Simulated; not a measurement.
# VSi2P4 bilayer (AB) in a perpendicular field

What dipole does a perpendicular field induce in the VSi2P4 bilayer (AB), and does the gap follow? A positive field points along +c.

Calculated with an electronic-structure code; plane-wave DFT, PBE+U-D4, built-in PAW.

Most raw output is cut from this account.

## 1. The structure

The cell holds 14 atoms: 8 P, 4 Si and 2 V. Its edges and angles: a = 3.480 Å, b = 3.480 Å, c = 70.364 Å, α = 90.0°, β = 90.0°, γ = 120.0°. Regions: layer 1: VSi2P4, 7 atoms (4 P, 2 Si and 1 V); layer 2: VSi2P4, 7 atoms (4 P, 2 Si and 1 V). Vacuum lies along c.

## 2. Relaxation

The starting cell is a guess, so the in-plane lattice and the atoms are relaxed first, with the slab cut off from its images along the normal.

Input file input.yaml:

```yaml
crystal:
  lattice:
    - [3.48, 0.0, 0.0]
    - [-1.74, 3.0137684052, 0.0]
    - [0.0, 0.0, 70.3635258334]
  atoms:
    - { symbol: P, position: [0.0, 0.0, 0.3602718838] }
    - { symbol: Si, position: [0.3333333333, 0.6666666667, 0.369430574] }
    - { symbol: P, position: [0.3333333333, 0.6666666667, 0.3994177012] }
    - { symbol: V, position: [0.0, 0.0, 0.418766415], spin: 1.0 }
    - { symbol: P, position: [0.3333333333, 0.6666666667, 0.4381151287] }
    - { symbol: Si, position: [0.3333333333, 0.6666666667, 0.4681022559] }
    - { symbol: P, position: [0.0, 0.0, 0.4772609462] }
    - { symbol: P, position: [0.3333333333, 0.6666666667, 0.5227390538] }
    - { symbol: Si, position: [0.6666666667, 0.3333333333, 0.5318977441] }
    - { symbol: P, position: [0.6666666667, 0.3333333333, 0.5618848713] }
    - { symbol: V, position: [0.3333333333, 0.6666666667, 0.581233585], spin: 1.0 }
    - { symbol: P, position: [0.6666666667, 0.3333333333, 0.6005822988] }
    - { symbol: Si, position: [0.6666666667, 0.3333333333, 0.630569426] }
    - { symbol: P, position: [0.3333333333, 0.6666666667, 0.6397281162] }
  periodic: [true, true, false]
magnetization:
  spin_polarized: true
kpoints:
  mp_grid: { grid: [12, 12, 1] }
hamiltonian:
  xc: pbe
  dispersion: d4
  hubbard: { sites: [{ species: V, l: d, u_eff: 4.0 }] }
scf:
  occupations: { method: fermi_dirac, width: 0.05 }
  convergence: { dr2_threshold: 1.0e-09 }
relax:
  f_tol: 0.004
  max_steps: 90
  cell: {}
output:
  write_potential: true
  write_density: true
  volumetric_format: npy
```

Run with:

```sh
dft run input.yaml --threads 4 --pin off --max-ram 12288MiB --backend cpu --events-out ev --progress --plain --runs-dir out
```

It took 43 min on 4 threads of Arm Neoverse V1, shared host; peak memory 3 GiB.

The steps of the relaxation:

```tsv
step	energy less that of the first step (eV)	largest force component (eV/Å)	volume (Å³)
1	0.0000	3.5145	737.97
2	-2.5819	1.7416	747.69
3	-3.2062	0.5776	742.53
4	-3.3526	0.0781	746.28
5	-3.3974	0.0832	743.49
6	-3.4027	0.0096	741.42
7	-3.4030	0.0028	740.92
8*	-3.4032	0.0027	740.92
8*	-3.4032	0.0027	740.92
```

Relaxation steps marked * repeat the geometry before them on a plane-wave basis chosen anew for their cell, so energy and pressure can jump there.

The run keeps the 6 symmetry operations that it works with, so distortions that break them were not tested.

```tsv
cell as run	before	after	change
a (Å)	3.480	3.487	+0.2 %
b (Å)	3.480	3.487	+0.2 %
```

The atoms that moved most (Å, along periodic axes as changes of fractional coordinates times the final cell, across vacuum about the mean position):

```tsv
atom	dx	dy	dz	length
P1	0.000	0.000	-0.848	0.848
P14	0.000	0.000	0.848	0.848
Si2	0.000	0.000	-0.476	0.476
Si13	0.000	0.000	0.476	0.476
P10	0.000	0.000	0.372	0.372
P5	0.000	0.000	-0.372	0.372
V11	0.000	0.000	0.360	0.360
V4	0.000	0.000	-0.359	0.359
```

Numbers from this step:

```yaml
energy_at_zero_smearing: -14414.2101 eV
total_moment: 2.009 μB
```

Site moment by atom:

```tsv
atom	site moment (μB)
P1	-0.01
Si2	0.00
P3	-0.11
V4	1.15
P5	-0.11
Si6	0.00
P7	-0.01
P8	-0.01
Si9	0.00
P10	-0.11
V11	1.14
P12	-0.11
Si13	0.00
P14	-0.01
```

The lattice constant a goes from 3.480 to 3.487 Å.

## 3. Atoms held, field 0

A sawtooth potential applies the field, turning back in the middle of the vacuum. With the dipole correction the typed value is the field outside the slab. The induced dipole is small, so the SCF threshold is tight.

The cell differs from the one that the last finished run ended in (c 70.364 → 39.359 Å).

Input file input.yaml:

```yaml
crystal:
  lattice:
    - [3.4869569845, 0.0, 0.0]
    - [-1.7434784922, 3.0197933305, 0.0]
    - [0.0, 0.0, 39.3594787412]
  atoms:
    - { symbol: P, position: [0.0, 0.0, 0.2286615648], spin: -0.01 }
    - { symbol: Si, position: [0.3333333333, 0.6666666667, 0.2544859756] }
    - { symbol: P, position: [0.3333333333, 0.6666666667, 0.3113746295], spin: -0.11 }
    - { symbol: V, position: [0.0, 0.0, 0.3456696988], spin: 1.15 }
    - { symbol: P, position: [0.3333333333, 0.6666666667, 0.3799297493], spin: -0.11 }
    - { symbol: Si, position: [0.3333333333, 0.6666666667, 0.4367565267] }
    - { symbol: P, position: [0.0, 0.0, 0.4625787022], spin: -0.01 }
    - { symbol: P, position: [0.3333333333, 0.6666666667, 0.5374629296], spin: -0.01 }
    - { symbol: Si, position: [0.6666666667, 0.3333333333, 0.5632203618] }
    - { symbol: P, position: [0.6666666667, 0.3333333333, 0.6200904517], spin: -0.11 }
    - { symbol: V, position: [0.3333333333, 0.6666666667, 0.6543659256], spin: 1.14 }
    - { symbol: P, position: [0.6666666667, 0.3333333333, 0.6886260616], spin: -0.11 }
    - { symbol: Si, position: [0.6666666667, 0.3333333333, 0.7455142014] }
    - { symbol: P, position: [0.3333333333, 0.6666666667, 0.7713384352], spin: -0.01 }
magnetization:
  spin_polarized: true
kpoints:
  mp_grid: { grid: [18, 18, 1] }
  band_path:
    path: [[0, 0, 0], [0.5, 0, 0], [0.33333333, 0.33333333, 0], [0, 0, 0]]
    npoints: 16
hamiltonian:
  xc: pbe
  dispersion: d4
  hubbard: { sites: [{ species: V, l: d, u_eff: 4.0 }] }
scf:
  occupations: { method: fermi_dirac, width: 0.05 }
  convergence: { dr2_threshold: 1.0e-10 }
efield:
  axis: 3
  dipole_correction: true
  ramp_position: 0.97
  ramp_width: 0.06
  amplitude: 0
output:
  dos: { projected: true, e_range: [-6, 5] }
  bader: true
  write_potential: true
  write_density: true
  volumetric_format: npy
  elf: true
```

Wall time 5.6 min (4 threads); peak memory 2.4 GiB; 22 min of CPU time.

This step gave:

| Quantity | Value |
| --- | --- |
| energy at zero smearing | -14414.2129 eV |
| dipole along the normal | -5.18e-4 e·Å |
| gap along the path | 0.1653 eV |
| ionisation energy, upper face | 5.520 eV |
| electron affinity, upper face | 5.355 eV |
| gap, the smaller of path and mesh | 0.1653 eV |

Running mean over a fixed 2.8 Å (it still follows the layers) of the planar mean; the ramp of the sawtooth is left out. The electron's electrostatic potential energy less the Fermi level by z:

z (Å), electron's electrostatic potential energy less the Fermi level (eV) and a bar from the least value:
```
        4       5.43 ##############################
        5       5.43 ##############################
        6       5.38 ##############################
        7       4.52 ############################
        8      -0.68 ################
        9      -6.30 ###
       10      -6.94 ##
       11      -4.97 ######
       12      -4.44 #######
       13      -7.29 #
       14      -7.60 
       15      -4.94 ######
       16      -4.81 #######
       17      -6.37 ###
       18      -7.09 #
       19      -2.57 ############
       20      -1.36 ##############
       21      -5.72 #####
       22      -7.32 #
       23      -5.11 ######
       24      -4.26 ########
       25      -6.94 ##
       26      -7.70 
       27      -5.39 #####
       28      -4.58 #######
       29      -5.88 ####
       30      -7.34 #
       31      -2.84 ###########
       32       3.12 #########################
       33       5.30 ##############################
       34       5.44 ##############################
       35       5.44 ##############################
```

The density of states has structure finer than the step of the table below, so its rows give means over 0.25 eV, whole bins alone (the curve runs from -6 to 2.08 eV). Peaks (eV: height): total -4.980: 15.2, -2.060: 17.4, -1.860: 15.4, -1.700: 17.3, -1.340: 17.2, -1.200: 19.1, -1.040: 16.4; up -4.980: 8.55, -2.060: 10.1, -1.860: 9.57, -1.640: 8.92, -1.530: 8.86, -1.340: 13.2, -1.200: 13.1; down -4.540: 7.37, -3.930: 7.48, -2.440: 8.58, -2.060: 7.36, -1.700: 9.09, -1.420: 7.02, -1.040: 9.45.

Table of density of states by energy, zero at the Fermi level of the run, which the smearing sets inside the gap; means over each step; values in states/eV a cell:

```tsv
energy (eV)	total	up	down
-5.75	0.709	0.355	0.354
-5.50	0.824	0.405	0.419
-5.25	3.43	2.19	1.24
-5.00	10.3	5.38	4.93
-4.75	4.91	2.41	2.50
-4.50	7.61	3.41	4.20
-4.25	4.24	2.39	1.85
-4.00	8.69	4.29	4.40
-3.75	6.16	3.07	3.09
-3.50	7.16	4.13	3.02
-3.25	7.58	3.49	4.09
-3.00	7.73	4.43	3.30
-2.75	10.0	5.39	4.63
-2.50	11.0	5.31	5.70
-2.25	10.2	5.98	4.27
-2.00	11.2	6.64	4.56
-1.75	12.3	6.94	5.37
-1.50	11.1	6.54	4.54
-1.25	15.3	9.70	5.65
-1.00	13.1	5.54	7.56
-0.75	5.55	1.70	3.85
-0.50	2.02	0.350	1.67
-0.25	1.48	0.329	1.15
0.00	0.189	0.168	0.0205
0.25	1.46	1.46	0
0.50	1.75	1.75	0
0.75	1.53	1.08	0.445
1.00	2.78	1.32	1.47
1.25	7.18	4.43	2.75
1.50	5.84	3.30	2.54
1.75	6.62	4.42	2.20
```

Projected DOS per atom over height of the atomic layer and energy from the Fermi level. Layers: P Si P V P Si P P Si P V P Si P from below.

Ten even steps from '_' (0.00 states/eV) to '@' (2.00 states/eV), each cell a mean:
```
::::..**..::::::::..**..::::
......**__........__**__....
______@@____________%%______
______::____________::______
______--____________--______
______..____________..______
______..____________..______
____..::::__::::__::::..__..
==__##%%**__====__**%%##__++
++..++@@++..----..++@@++..++
++..==**==..====..==**==..**
==..--**--..====..--**--..--
==::==--==::====::======::--
==::::----::====::::::::::==
--::::::::::----::::::::::--
::..::::::..::::..::::::..::
::::--::--::----::--::--::::
....::..::........::..::....
....::..--::....::::..::::::
::----..------------..----::
____________________________
____________________________
```
Columns: height of the atomic layer (Å) from 9 to 30.4 (not evenly spaced); rows upwards: energy from the Fermi level (eV) from -5.96 to 2.05.

Projected DOS per atom, spin up over height of the atomic layer and energy from the Fermi level. Layers: P Si P V P Si P P Si P V P Si P from below.

Values in states/eV, 22 rows by 14 columns, each cell a mean:
```
0.25 0.25 0.31 0.77 0.28 0.24 0.24 0.24 0.24 0.28 0.80 0.31 0.26 0.26
0.15 0.15 0.18 0.66 0.17 0.18 0.17 0.15 0.16 0.17 0.65 0.17 0.14 0.14
0.06 0.05 0.15 1.10 0.16 0.08 0.07 0.06 0.07 0.15 1.06 0.14 0.05 0.05
0.01 0.00 0.04 0.38 0.04 0.00 0.01 0.01 0.01 0.04 0.39 0.04 0.00 0.01
0.01 0.00 0.03 0.73 0.03 0.00 0.01 0.01 0.01 0.03 0.74 0.03 0.00 0.01
0.00 0.00 0.01 0.26 0.01 0.00 0.01 0.01 0.00 0.01 0.23 0.01 0.00 0.00
0.01 0.00 0.01 0.01 0.04 0.01 0.06 0.07 0.01 0.04 0.01 0.02 0.00 0.01
0.08 0.01 0.08 0.08 0.09 0.02 0.13 0.15 0.02 0.11 0.10 0.09 0.02 0.09
0.44 0.07 0.58 0.83 0.52 0.08 0.44 0.47 0.09 0.53 0.95 0.61 0.08 0.50
0.64 0.13 0.57 1.56 0.54 0.13 0.40 0.41 0.13 0.52 1.48 0.54 0.13 0.60
0.57 0.16 0.42 1.12 0.44 0.15 0.43 0.41 0.15 0.48 1.13 0.44 0.16 0.60
0.38 0.20 0.38 1.19 0.39 0.20 0.44 0.43 0.21 0.36 1.16 0.38 0.20 0.36
0.39 0.23 0.39 0.57 0.40 0.23 0.40 0.39 0.24 0.39 0.57 0.37 0.24 0.38
0.42 0.29 0.32 0.47 0.33 0.27 0.42 0.42 0.27 0.33 0.46 0.31 0.29 0.42
0.30 0.21 0.24 0.28 0.25 0.21 0.30 0.30 0.21 0.24 0.27 0.24 0.22 0.30
0.28 0.20 0.25 0.29 0.26 0.20 0.30 0.29 0.20 0.26 0.29 0.25 0.20 0.28
0.26 0.23 0.38 0.29 0.36 0.22 0.32 0.32 0.21 0.36 0.28 0.37 0.22 0.25
0.16 0.15 0.23 0.14 0.23 0.15 0.17 0.17 0.16 0.23 0.14 0.24 0.16 0.16
0.18 0.18 0.28 0.15 0.29 0.18 0.17 0.17 0.17 0.28 0.14 0.28 0.18 0.18
0.32 0.35 0.37 0.17 0.38 0.36 0.38 0.38 0.36 0.37 0.17 0.37 0.35 0.31
0.06 0.05 0.02 0.01 0.02 0.07 0.08 0.08 0.07 0.02 0.01 0.02 0.05 0.06
0.04 0.04 0.01 0.00 0.01 0.03 0.04 0.04 0.03 0.01 0.00 0.01 0.04 0.04
```
Columns: height of the atomic layer (Å) from 9 to 30.4 (not evenly spaced); rows upwards: energy from the Fermi level (eV) from -5.96 to 2.05.

Projected DOS per atom, spin down over height of the atomic layer and energy from the Fermi level. Layers: P Si P V P Si P P Si P V P Si P from below.

Ten even steps from '0' (0.00 states/eV) to '9' (0.94 states/eV), each cell a mean:
```
12050221205021
01060110106010
00080000007000
00020000002000
00000000000000
00000000000000
00121000012100
10233023033301
50988034088905
41545133154514
61424144142416
41313144141414
42525244252524
42212244221224
32313233231323
21212222221222
22413233231422
11202111121211
22303222230322
23303333320222
00000000000000
00000000000000
```
Columns: height of the atomic layer (Å) from 9 to 30.4 (not evenly spaced); rows upwards: energy from the Fermi level (eV) from -5.96 to 2.05.

Deep bands are left out, so band numbers here count from the lowest band kept and differ from the log's. Electronic bands along the path, in eV, zero at the Fermi level of the run, which the smearing sets inside the gap; # counts the bands kept:

```tsv
point	up #24	up #25	up #26	up #27	down #20	down #21	down #22	down #23
Γ	-0.77	-0.08	2.50	2.50	-0.12	-0.12	-0.11	-0.11
halfway	-1.11	-0.76	1.31	1.45	-0.92	-0.82	-0.80	-0.60
M	-0.85	-0.83	0.48	0.51	-1.33	-1.32	-0.75	-0.73
halfway	-1.16	-1.00	0.26	0.28	-1.67	-1.43	-1.07	-0.91
K	-0.83	-0.81	0.09	0.11	-1.55	-1.51	-0.84	-0.82
halfway	-1.10	-0.82	1.22	1.28	-1.15	-0.99	-0.94	-0.63
Γ	-0.77	-0.08	2.50	2.50	-0.12	-0.12	-0.11	-0.11
```

Spin density in the ca plane at fractional y = 0.667, with atoms of Si and P and V within 0.2 Å of it.

Ten even steps from '0' (0.0 e/Å³) to '9' (1.4 e/Å³), each cell a mean:
```
00000000000000000000000000000000000000000000
00000000000000000000000000000000000000000000
00000000000000000000000000000000000000000000
00000000000000000000000010000000000000000000
00000000000000000000001232100000000000000000
00000000000000000000014898410000000000000000
00000000000000000000003564200000000000000000
00000000000000000000000110000000000000000000
00000000000000000000000000000000000000000000
```
Columns run along c (16.0 Å, from fractional 0.43 to 0.84 of the cell), rows up along a (3.5 Å). Atoms in or near the plane, at fractional coordinates: Si at (0.44, 0.33), P at (0.54, 0.33), V at (0.65, 0.33), P at (0.77, 0.33).

Valence density in the ca plane at fractional y = 0.667, with atoms of Si and P and V within 0.2 Å of it. It is the smooth field of the valence electrons, not physical close to the nuclei.

Values in units of 1e0 e/Å³, 5 rows by 16 columns, each cell a mean:
```
0.3 0.3 0.1 0.1 0.2 0.2 0.2 0.4 0.2 0.3 0.3 0.2 0.3 0.2 0.0 0.0
0.3 0.3 0.1 0.1 0.4 0.2 0.1 0.3 0.3 0.3 0.3 0.1 0.3 0.3 0.1 0.0
0.3 0.2 0.1 0.5 0.6 0.3 0.1 0.2 3.9 2.3 0.1 0.1 0.4 0.5 0.3 0.0
0.2 0.2 0.1 0.5 0.4 0.3 0.1 0.2 6.8 4.0 0.1 0.1 0.4 0.4 0.4 0.0
0.4 0.3 0.1 0.3 0.5 0.3 0.1 0.2 0.7 0.5 0.2 0.1 0.3 0.5 0.2 0.0
```
Columns run along c (16.0 Å, from fractional 0.43 to 0.84 of the cell), rows up along a (3.5 Å). Atoms in or near the plane, at fractional coordinates: Si at (0.44, 0.33), P at (0.54, 0.33), V at (0.65, 0.33), P at (0.77, 0.33).

Electrostatic potential energy in the ca plane at fractional y = 0.667, with atoms of Si and P and V within 0.2 Å of it. With pseudopotentials it is smooth inside the atoms' cores, unlike the true potential.

Values in eV, 5 rows by 16 columns, each cell a mean:
```
  2  -1   6   6   2  -2   3   0   3   2   0   3  -3   3   7   8
 -1   1   6   4  -1   0   4   2  -1   0   3   4   0   0   6   8
-36   0   7 -12 -38   1   6   3 -22 -16   5   6  -5 -41  -2   8
-49  -1   7 -20 -50   0   7   3 -24 -19   5   6  -9 -55  -6   8
-10   2   7   1 -10   2   5   3  -9  -5   4   5   0 -11   4   8
```
Columns run along c (16.0 Å, from fractional 0.43 to 0.84 of the cell; values clipped at the 3rd and 97th percentile), rows up along a (3.5 Å). Atoms in or near the plane, at fractional coordinates: Si at (0.44, 0.33), P at (0.54, 0.33), V at (0.65, 0.33), P at (0.77, 0.33).

The gap is 0.17 eV, with the valence edge 5.52 eV and the conduction edge 5.36 eV under the upper vacuum level.

## 4. Atoms held, field 0.1 V/Å

Changes to input.yaml since step 3:

```diff
@@ -37,8 +37,6 @@
   dipole_correction: true
-  ramp_position: 0.97
-  ramp_width: 0.06
-  amplitude: 0
+  ramp_position: 0.9687
+  ramp_width: 0.0625
+  amplitude: 0.1
 output:
-  dos: { projected: true, e_range: [-6, 5] }
-  bader: true
   write_potential: true
@@ -46,2 +44 @@
   volumetric_format: npy
-  elf: true
```

Wall time 4.3 min (4 threads); peak memory 2.5 GiB.

The dipole is 0.132 e·Å, and the gap 0.137 eV.

## 5. Atoms held, field -0.1 V/Å

Changes to input.yaml since step 4:

```diff
@@ -39,3 +39,3 @@
   ramp_width: 0.0625
-  amplitude: 0.1
+  amplitude: -0.1
 output:
```

It took 4.7 min on 4 threads; peak memory 2.5 GiB; 18 min of CPU time.

The dipole is -0.133 e·Å, and the gap 0.159 eV.

## 6. Atoms held, field 0.5 V/Å

Changes to input.yaml since step 5:

```diff
@@ -37,5 +37,5 @@
   dipole_correction: true
-  ramp_position: 0.9687
-  ramp_width: 0.0625
-  amplitude: -0.1
+  ramp_position: 0.9272
+  ramp_width: 0.1455
+  amplitude: 0.5
 output:
```

The job ended after 5.4 min (4 threads; peak memory 2.5 GiB; 21 min of CPU time).

The dipole is 0.668 e·Å.

## 7. Atoms held, field -0.3 V/Å

Changes to input.yaml since step 6:

```diff
@@ -37,6 +37,8 @@
   dipole_correction: true
-  ramp_position: 0.9272
-  ramp_width: 0.1455
-  amplitude: 0.5
+  ramp_position: 0.9669
+  ramp_width: 0.0661
+  amplitude: -0.3
 output:
+  dos: { projected: true, e_range: [-6, 5] }
+  bader: true
   write_potential: true
@@ -44 +46,2 @@
   volumetric_format: npy
+  elf: true
```

It took 5.6 min on 4 threads; peak memory 2.5 GiB; 21 min of CPU time.

The dipole is -0.400 e·Å, and the gap 0.081 eV.

## 8. Response, atoms held

This step: plane-wave DFT, PBE+U-D4, built-in PAW; response to a field along the normal, atoms held.

The dipoles give the slope, and the difference of two potentials shows where the field is screened.

This step gave:

- equivalent conductor thickness p/(ε₀AE): 22.82 Å
- distance between the outer atoms: 21.36 Å

Dipole of the cell against applied field:

```tsv
applied field (V/Å)	dipole of the cell (e·Å)
-0.300	-0.400
-0.100	-0.133
0.000	-5.2e-4
0.100	0.132
0.500	0.668
```

The total moment by applied field:

```tsv
applied field (V/Å)	total moment (μB)
-0.300	2.02
-0.100	2.01
0.000	2.01
0.100	2.01
0.500	2.04
```

(Part 1 of 2 ends here.)

[Logs are printed without paths, hosts, clocks, repeated set-up lines and the standing remarks that a program may print on its own settings, such as how far it seeks lower states.]

[Hosts, paths, dates, database ids (printed as entryN), source tags and the programs' standing remarks are cut or masked in the printed files.]

[Maps of the electrostatic potential energy from the program leave out the sawtooth potential of an applied field or a dipole correction, so their vacuum need not be flat; planar profiles and work functions include it.]
